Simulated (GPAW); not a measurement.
Computed results, one entry a study.

### STM contrast on 1T-NiI2 monolayer

The cell holds 3 atoms: 2 I and 1 Ni. Its edges and angles: a = 3.970 Å, b = 3.970 Å, c = 19.033 Å, α = 90.0°, β = 90.0°, γ = 120.0°. Vacuum lies along c.

```xyz
3
Lattice="3.9699 0.0000 0.0000 -1.9849 3.4380 0.0000 0.0000 0.0000 19.0329" Properties=species:S:1:pos:R:3
I     1.9849    1.1460    8.0000
Ni    0.0000    0.0000    9.5164
I     0.0000    2.2920   11.0329
```

- method: GPAW, PAW setups; slab in vacuum (and 1 further level or step)
- program: GPAW 26.7.0
- settings of one run: mode pw, cutoff 400 eV, PBE, k mesh (9, 9), fermi-dirac smearing, smearing width 0.05 eV, nbands 160, dipole on, probe 5.8 Å, height 3 Å, vac 8 Å, STM (-0.5, 0.5) V, collinear spin, starting moments 0 2 0 μB
- cost: 3 runs, 32 min in all on 1 thread of Intel Xeon 6975P-C (Granite Rapids), shared host (the runs of this entry)
- notes: The images are of Tersoff-Hamann type: an s-wave tip, no tip-sample forces, heights closer than in a microscope. One magnetic start was tried; another order may lie lower. The layer’s cell and atoms come from the relaxation; spin-orbit coupling and temperature are left out.
- work function, both faces (Fermi level placed in the gap by the smearing): 5.08 eV
- ionisation energy from the upper face (highest filled level on the mesh): 5.26 eV
- electron affinity from the upper face (lowest empty Kohn-Sham level on the mesh): 4.83 eV
- dipole along the normal: 7.9e-6 e Å, near the numerical noise
- corrugation at 0.5 V: 0.328 Å

At 0.5 V the tip height varies by 0.33 Å over the cell. Negative sample bias images filled states, positive bias empty ones. The levels nearest the Fermi level on the mesh lie 0.430 eV apart, so the slab is gapped there: the smearing puts the Fermi level inside the gap, and from either face the ionisation energy is the work function plus 0.18 eV. Both are Kohn-Sham levels on the mesh, and semilocal gaps are too small, so the affinity tends to come out too large and the ionisation energy too small.

[Logs are printed without paths, hosts, clocks, repeated set-up lines and the standing remarks that a program may print on its own settings, such as how far it seeks lower states.]

[Hosts, paths, dates, database ids (printed as entryN), source tags and the programs' standing remarks are cut or masked in the printed files.]
